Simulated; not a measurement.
# BaH2 (model cell, started as rutile): phonon inputs changed, part 3 of 3

Aim: a phonon run on BaH2 (model cell, started as rutile) at the usual settings, then tests of other inputs against it.

DFT PBEsol, scalar-relativistic, plane waves, PAW.

So far, lowest optical zone-centre mode (cm⁻¹): step 2 (phonons on a q mesh) -187; step 3 (test: spin polarisation on) -187.

The structure was built from a prototype and need not be the compound's stable phase.

### Step 4. Test: a typed displacement of 0.3 Å

The change under test: a typed displacement of 0.3 Å. A short step drowns in force noise and a long one picks up anharmonic terms. Against the base run the input also has finite displacements, to which this key belongs, in place of linear response, in the unit cell, no Raman tensors and a cap on SCF iterations.

Contents of input.yaml:

```yaml
crystal:
  lattice:
    - [5.7680838201, 0.0, 0.0]
    - [0.0, 5.7680838201, 0.0]
    - [0.0, 0.0, 4.3488321063]
  atoms:
    - { symbol: Ba, position: [0.0, 0.0, 0.0] }
    - { symbol: Ba, position: [0.5, 0.5, 0.5] }
    - { symbol: H, position: [0.318651767, 0.318651767, 0.0] }
    - { symbol: H, position: [0.681348233, 0.681348233, 0.0] }
    - { symbol: H, position: [0.818651767, 0.181348233, 0.5] }
    - { symbol: H, position: [0.181348233, 0.818651767, 0.5] }
kpoints:
  mp_grid: { grid: [4, 4, 6] }
hamiltonian:
  xc: pbesol
scf:
  occupations: { method: fixed }
  max_iter: 70
output:
  eigenvalues: true
phonons:
  method: fd
  dielectric: true
  rigid_motions: translations
  supercell: [1, 1, 1]
  amplitude: 0.3
```

Launch:

```sh
> dft run input.yaml --threads 8 --pin off --max-ram 14336MiB --backend cpu --events-out ev --progress --plain --runs-dir out
```

Numbers of over 12 decimals in the logs are rounded to 6 here.

The log of the run:

```text
[...]
Crystal: 6 atoms, lattice volume = 144.689 Å³
Basis set: ecut = 420 eV, 2835 PW (Γ), exchange–correlation on 80×80×60 points (8 copies of the dense FFT grid, shifted against one another)
Bands: 18, of which v1, the nominal top of the filled ones, is band 12 counted from 1 (11 counted from 0)
Symmetry: 16 space group operations
k-points: 24 of 96
[...]
SCF iter   1: F=—  HF=-11789.781598 eV  |F-HF|=—  |Δ(HF+E_count)|=         —  Δρ=3.69e-3  dr2=1.77e-2  ethr=1.77e-3  ⟨swp⟩=5.0  Hψ=2090  notcnv=0  defer=88
[...]
SCF iter   7: F=-11789.777288 eV  HF=-11789.777288 eV  |F-HF|=5.62e-10  |Δ(HF+E_count)|=   3.13e-8  Δρ=5.70e-7  dr2=3.95e-10  ethr=4.17e-12  ⟨swp⟩=11.9  Hψ=3144  notcnv=0
SCF 1 converged in 7 iterations: F = -11789.777288 eV  dr2 = 3.95e-10
[...]
WARN: the harmonic batch is taken at displacements of 0.15 Å and a dr2 threshold of 1.0e-9 eV from here on, in place of the typed 0.3 Å and 1.0e-9 eV, a step that its levels, its solves or its constants may not bear out (scf.occupations.method, Limitations)
SCF iter   1: F=—  HF=-11789.781598 eV  |F-HF|=—  |Δ(HF+E_count)|=         —  Δρ=3.69e-3  dr2=1.77e-2  ethr=1.77e-3  ⟨swp⟩=5.0  Hψ=2090  notcnv=0  defer=88
[...]
SCF iter   7: F=-11789.777288 eV  HF=-11789.777288 eV  |F-HF|=5.62e-10  |Δ(HF+E_count)|=   3.13e-8  Δρ=5.70e-7  dr2=3.95e-10  ethr=4.17e-12  ⟨swp⟩=11.9  Hψ=3144  notcnv=0
SCF 2 converged in 7 iterations: F = -11789.777288 eV  dr2 = 3.95e-10
k-points: 42 of 96 (irreducible under 2 space group operations, time reversal used)
[...]
SCF iter   3: F=-11789.777288 eV  HF=-11789.777288 eV  |F-HF|=4.00e-11  |Δ(HF+E_count)|=  2.40e-10  Δρ=1.24e-7  dr2=3.05e-11  ethr=1.00e-12  ⟨swp⟩=9.1  Hψ=4504  notcnv=0
SCF 3 converged in 3 iterations: F = -11789.777288 eV  dr2 = 3.05e-11
[...]
Bands: 13, of which v1, the nominal top of the filled ones, is band 12 counted from 1 (11 counted from 0)
k-points: 24 of 288
[...]
Eigensolver: Dense (24 Hₖ)
SCF iter   1: F=—  HF=-11789.775891 eV  |F-HF|=—  |Δ(HF+E_count)|=         —  Δρ=1.47e-4  dr2=7.47e-6  ethr=1.00e-1
[...]
SCF iter   3: F=-11789.775898 eV  HF=-11789.775898 eV  |F-HF|=3.46e-8  |Δ(HF+E_count)|=   2.24e-6  Δρ=6.51e-6  dr2=4.35e-8  ethr=7.78e-9
SCF 1 converged in 3 iterations: F = -11789.775898 eV  dr2 = 4.35e-8
[...]
Symmetry: 1 space group operations
k-points: 52 of 96 (time reversal used)
[...]
SCF iter   8: F=-11789.743701 eV  HF=-11789.743701 eV  |F-HF|=1.09e-11  |Δ(HF+E_count)|=  2.80e-10  Δρ=9.04e-8  dr2=1.52e-11  ethr=1.00e-12  ⟨swp⟩=4.8  Hψ=3291  notcnv=0
SCF 2 converged in 8 iterations: F = -11789.743701 eV  dr2 = 1.52e-11
[...]
SCF iter   8: F=-11789.759783 eV  HF=-11789.759783 eV  |F-HF|=4.55e-11  |Δ(HF+E_count)|=  8.86e-10  Δρ=1.20e-7  dr2=3.06e-11  ethr=1.00e-12  ⟨swp⟩=5.0  Hψ=3223  notcnv=0
SCF 3 converged in 8 iterations: F = -11789.759783 eV  dr2 = 3.06e-11
[...]
SCF iter   8: F=-11789.757864 eV  HF=-11789.757864 eV  |F-HF|=4.00e-11  |Δ(HF+E_count)|=  8.29e-10  Δρ=1.34e-7  dr2=3.67e-11  ethr=1.00e-12  ⟨swp⟩=5.0  Hψ=3224  notcnv=0
SCF 4 converged in 8 iterations: F = -11789.757864 eV  dr2 = 3.67e-11
the harmonic batch is solved at displacements of 0.075 Å and a dr2 threshold of 1.0e-9 eV too, to whose constants those of 0.15 Å and 1.0e-9 eV are held (scf.occupations.method, Limitations)
[...]
SCF 5 converged in 7 iterations: F = -11789.777288 eV  dr2 = 3.95e-10
[...]
SCF 6 converged in 7 iterations: F = -11789.768918 eV  dr2 = 8.46e-11
[...]
SCF 7 converged in 8 iterations: F = -11789.772751 eV  dr2 = 9.37e-12
[...]
SCF 8 converged in 8 iterations: F = -11789.772599 eV  dr2 = 1.07e-11
the harmonic batch is taken at displacements of 0.075 Å and a dr2 threshold of 1.0e-9 eV from here on, in place of 0.15 Å and 1.0e-9 eV, a step that its levels, its solves or its constants may not bear out (scf.occupations.method, Limitations); of what is allowed (1 % of a squared frequency or a pattern's product, and what the solves leave) the two part by 12.92
[...]
SCF iter   1: F=—  HF=-11789.781598 eV  |F-HF|=—  |Δ(HF+E_count)|=         —  Δρ=3.69e-3  dr2=1.77e-2  ethr=1.77e-3  ⟨swp⟩=5.0  Hψ=2090  notcnv=0  defer=88
[...]
SCF iter   7: F=-11789.777288 eV  HF=-11789.777288 eV  |F-HF|=5.62e-10  |Δ(HF+E_count)|=   3.13e-8  Δρ=5.70e-7  dr2=3.95e-10  ethr=4.17e-12  ⟨swp⟩=11.9  Hψ=3144  notcnv=0
SCF 9 converged in 7 iterations: F = -11789.777288 eV  dr2 = 3.95e-10
[...]
SCF iter   7: F=-11789.775197 eV  HF=-11789.775197 eV  |F-HF|=1.64e-11  |Δ(HF+E_count)|=  9.20e-10  Δρ=1.12e-7  dr2=2.33e-11  ethr=1.00e-12  ⟨swp⟩=5.0  Hψ=3189  notcnv=0
SCF 10 converged in 7 iterations: F = -11789.775197 eV  dr2 = 2.33e-11
[...]
SCF iter   7: F=-11789.776122 eV  HF=-11789.776122 eV  |F-HF|=6.00e-11  |Δ(HF+E_count)|=   1.33e-9  Δρ=1.53e-7  dr2=6.15e-11  ethr=1.00e-12  ⟨swp⟩=5.0  Hψ=3223  notcnv=0
SCF 11 converged in 7 iterations: F = -11789.776122 eV  dr2 = 6.15e-11
[...]
SCF iter   7: F=-11789.776147 eV  HF=-11789.776147 eV  |F-HF|=5.28e-11  |Δ(HF+E_count)|=   1.33e-9  Δρ=1.55e-7  dr2=6.30e-11  ethr=1.00e-12  ⟨swp⟩=5.0  Hψ=3226  notcnv=0
SCF 12 converged in 7 iterations: F = -11789.776147 eV  dr2 = 6.30e-11
[...]
SCF iter   1: F=—  HF=-11789.781598 eV  |F-HF|=—  |Δ(HF+E_count)|=         —  Δρ=3.69e-3  dr2=1.77e-2  ethr=1.77e-3  ⟨swp⟩=5.0  Hψ=2090  notcnv=0  defer=88
[...]
SCF iter   7: F=-11789.777288 eV  HF=-11789.777288 eV  |F-HF|=5.62e-10  |Δ(HF+E_count)|=   3.13e-8  Δρ=5.70e-7  dr2=3.95e-10  ethr=4.17e-12  ⟨swp⟩=11.9  Hψ=3144  notcnv=0
SCF 13 converged in 7 iterations: F = -11789.777288 eV  dr2 = 3.95e-10
[...]
SCF iter   7: F=-11789.776765 eV  HF=-11789.776765 eV  |F-HF|=1.82e-12  |Δ(HF+E_count)|=  1.98e-10  Δρ=3.75e-8  dr2=2.98e-12  ethr=1.00e-12  ⟨swp⟩=4.0  Hψ=3014  notcnv=0
SCF 14 converged in 7 iterations: F = -11789.776765 eV  dr2 = 2.98e-12
[...]
SCF iter   7: F=-11789.776987 eV  HF=-11789.776987 eV  |F-HF|=1.82e-11  |Δ(HF+E_count)|=  3.33e-10  Δρ=7.45e-8  dr2=1.43e-11  ethr=1.00e-12  ⟨swp⟩=4.2  Hψ=3035  notcnv=0
SCF 15 converged in 7 iterations: F = -11789.776987 eV  dr2 = 1.43e-11
[...]
SCF iter   7: F=-11789.777012 eV  HF=-11789.777012 eV  |F-HF|=1.09e-11  |Δ(HF+E_count)|=  3.27e-10  Δρ=7.63e-8  dr2=1.51e-11  ethr=1.00e-12  ⟨swp⟩=4.3  Hψ=3038  notcnv=0
SCF 16 converged in 7 iterations: F = -11789.777012 eV  dr2 = 1.51e-11
[...]
SCF converged after 7 iterations
Free energy (F): -11789.777288 eV
[...]
Internal energy: -11789.777288 eV  (E = F + TS)
E sigma→0 (E₀):  -11789.777288 eV
Fermi energy:    3.038734 eV
[...]
--- Forces (eV/Å), atoms counted from 1 ---
  atom   1  Ba     0.00000000    -0.00000000     0.00000000
  atom   2  Ba     0.00000000     0.00000000     0.00000000
  atom   3  H      0.00095875     0.00095875     0.00000000
  atom   4  H     -0.00095875    -0.00095875     0.00000000
  atom   5  H      0.00095875    -0.00095875     0.00000000
  atom   6  H     -0.00095875     0.00095875     0.00000000
  max |Σ_I F_I| component: 2.17e-19 eV/Å
--- Band table (eV; the first three rows and the last of 24) ---
  k-point 0: bands = [... 8 lower, 0.0850, 1.1983, 3.0387, 3.0387, 4.6941, 5.6142, 6.5165, 7.5835, ... 2 higher]
  k-point 1: bands = [... 8 lower, 0.4149, 1.4584, 2.7347, 2.7347, 4.8873, 5.8916, 6.8637, 7.1835, ... 2 higher]
  k-point 2: bands = [... 8 lower, 1.1823, 1.9082, 2.2315, 2.2315, 5.4571, 6.3760, 6.5307, 6.5307, ... 2 higher]
  k-point 23: bands = [... 8 lower, 1.7848, 1.7848, 2.2088, 2.2088, 5.4615, 5.4615, 7.1222, 7.1222, ... 2 higher]
--- Phonons: 3 displaced members + reference (amplitude 0.01875 Å, Σ member SCF iterations 21) ---
  symmetry images taken by strict's conditions (phonons.symmetry_images: auto; settled by no image being taken that strict refuses)
  ASR residual: 1.493e-4 → 0.000e0 eV/Å²; symmetrization residual: 1.174e-4 eV/Å²
  largest component of a force at the reference: 9.6e-4 eV/Å
  ASR residual per site (eV/Å²): 1.49e-4 1.49e-4 7.77e-5 7.77e-5 7.77e-5 7.77e-5
[...]
Unit cell's response to a homogeneous field: 3 representative field directions (Σ response iterations 9)
  ε∞ (high-frequency dielectric tensor):
        3.418249     0.000000     0.000000
        0.000000     3.418249     0.000000
        0.000000     0.000000     3.704103
[...]
Born effective charges Z* (e; rows j = field, columns β = displacement):
    site 0:
         2.12497    0.02975    0.00000
         0.02975    2.12497    0.00000
         0.00000    0.00000    2.40542
    site 1:
         2.12497   -0.02975    0.00000
        -0.02975    2.12497    0.00000
         0.00000    0.00000    2.40542
    site 2:
        -1.06248   -0.18332    0.00000
        -0.18332   -1.06248    0.00000
         0.00000    0.00000   -1.20271
    site 3:
        -1.06248   -0.18332    0.00000
        -0.18332   -1.06248    0.00000
         0.00000    0.00000   -1.20271
    site 4:
        -1.06248    0.18332    0.00000
         0.18332   -1.06248    0.00000
         0.00000    0.00000   -1.20271
    site 5:
        -1.06248    0.18332    0.00000
         0.18332   -1.06248    0.00000
         0.00000    0.00000   -1.20271
  Z* charge neutrality: 2.716e-3 e pre-enforcement
  solved inside a basis spanned on the 4×4×6 k-mesh, on 6×6×8 k-points, its susceptibility summed on 8×8×10: ε∞ is read to err by 9.7e-3, Z* by 1.1e-2 e; Z* is corrected for what the basis lacks
  optical modes at Γ without the LO–TO term, one row a degenerate level:
      ω (cm⁻¹)  modes    IR ((D/Å)²/amu)
       -187.54      2            75.3816
       -141.12      1             0.0000
         60.84      1             0.0000
        115.16      2             9.2670
        518.29      1             0.0000
        617.70      1           134.3738
        673.61      1             0.0000
        762.59      2           131.2379
        782.03      2             0.0000
        924.66      1             0.0000
       1028.92      1             0.0000
  optical modes at Γ + LO–TO along q̂ = [1.0000, 0.0000, 0.0000]:
      ω (cm⁻¹)  modes    IR ((D/Å)²/amu)
       -187.54      1            37.6908
       -141.12      1             0.0000
         60.84      1             0.0000
         73.06      1             0.5547
        115.16      1             4.6335
        298.14      1            15.2351
        518.29      1             0.0000
        617.70      1           134.3738
[...]
optical modes at Γ + LO–TO along q̂ = [0.0000, 1.0000, 0.0000]:
      ω (cm⁻¹)  modes    IR ((D/Å)²/amu)
[...]
1028.92      1             0.0000
  optical modes at Γ + LO–TO along q̂ = [0.0000, 0.0000, 1.0000]:
      ω (cm⁻¹)  modes    IR ((D/Å)²/amu)
       -187.54      2            75.3816
       -141.12      1             0.0000
         60.84      1             0.0000
        115.16      2             9.2670
        518.29      1             0.0000
        673.61      1             0.0000
        762.59      2           131.2379
        782.03      2             0.0000
        924.66      1             0.0000
        957.24      1           134.3738
       1028.92      1             0.0000
[...]
```

The job ended after 29 s (8 threads of Arm Neoverse V2, shared host; peak memory 0.83 GiB).

This step gave:

```
sum-rule residual before enforcement     : 1.49e-4 eV/Å²
miss of the charge sum rule              : 0.002716 e
estimated error of the dielectric tensor : 0.009733
estimated error of the Born charges      : 0.01141 e
lowest optical zone-centre mode          : -187.5 cm⁻¹
largest Born charge (third of the trace) : 2.218 e
```

Without the LO-TO term. Patterns of degenerate modes are one choice out of their space. The modes at Γ (shares of kinetic energy by element, %) (negative means imaginary):

| mode | frequency (cm⁻¹) | symmetry | Ba % | H % |
| --- | --- | --- | --- | --- |
| 1 | -187.5 | Eu | 12 | 88 |
| 2 | -187.5 | Eu | 12 | 88 |
| 3 | -141.1 | B1g | 0 | 100 |
| 4 | 0.0 | acoustic | 99 | 1 |
| 5 | 0.0 | acoustic | 99 | 1 |
| 6 | 0.0 | acoustic | 99 | 1 |
| 7 | 60.8 | B1u | 99 | 1 |
| 8 | 115.2 | Eu | 88 | 12 |
| 9 | 115.2 | Eu | 88 | 12 |
| 10 | 518.3 | A2g | 0 | 100 |
| 11 | 617.7 | A2u | 1 | 99 |
| 12 | 673.6 | B1u | 1 | 99 |
| 13 | 762.6 | Eu | 1 | 99 |
| 14 | 762.6 | Eu | 1 | 99 |
| 15 | 782.0 | Eg | 0 | 100 |
| 16 | 782.0 | Eg | 0 | 100 |
| 17 | 924.7 | A1g | 0 | 100 |
| 18 | 1028.9 | B2g | 0 | 100 |

With finite displacements and a typed displacement of 0.3 Å in place of linear response, the modes at Γ move by up to 0.3 cm⁻¹. The program judged the typed step too long and went on with 0.01875 Å, as its log says.

### Step 5. Outcome

| Property | Result |
| --- | --- |
| highest optical mode at the zone centre (no LO-TO term), base | 1029 cm⁻¹ |
| lowest optical zone-centre mode, base | -187 cm⁻¹ |
| highest optical mode at the zone centre (no LO-TO term), spin polarisation on | 1029 cm⁻¹ |
| lowest optical zone-centre mode, spin polarisation on | -187 cm⁻¹ |
| highest optical mode at the zone centre (no LO-TO term), a typed displacement of 0.3 Å | 1029 cm⁻¹ |
| lowest optical zone-centre mode, a typed displacement of 0.3 Å | -188 cm⁻¹ |

What this shows: With spin polarisation on the modes at Γ move by less than 0.1 cm⁻¹. With finite displacements and a typed displacement of 0.3 Å in place of linear response, the modes at Γ move by up to 0.3 cm⁻¹. The program judged the typed step too long and went on with 0.01875 Å, as its log says. The base run itself has imaginary modes: it ran to its end, but the structure is not a minimum. With the field response the log warns that the k mesh is coarse for the force constants too, so the frequencies may not be converged. The q mesh is too sparse to interpolate, so only the solved wavevectors are given. The program warns that the interpolation holds no quadrupole term, so branches close to Γ can be off in this crystal. Spin-orbit coupling is left out, which can matter for the heavy elements here. The starting cell was built on a prototype and not taken from a measurement, so the phase need not exist. These are harmonic frequencies at zero temperature: anharmonic shifts, linewidths and thermal expansion are left out.

[Logs are printed without paths, hosts, clocks, repeated set-up lines and the standing remarks that a program may print on its own settings, such as how far it seeks lower states.]

[Hosts, paths, dates, database ids (printed as entryN), source tags and the programs' standing remarks are cut or masked in the printed files.]
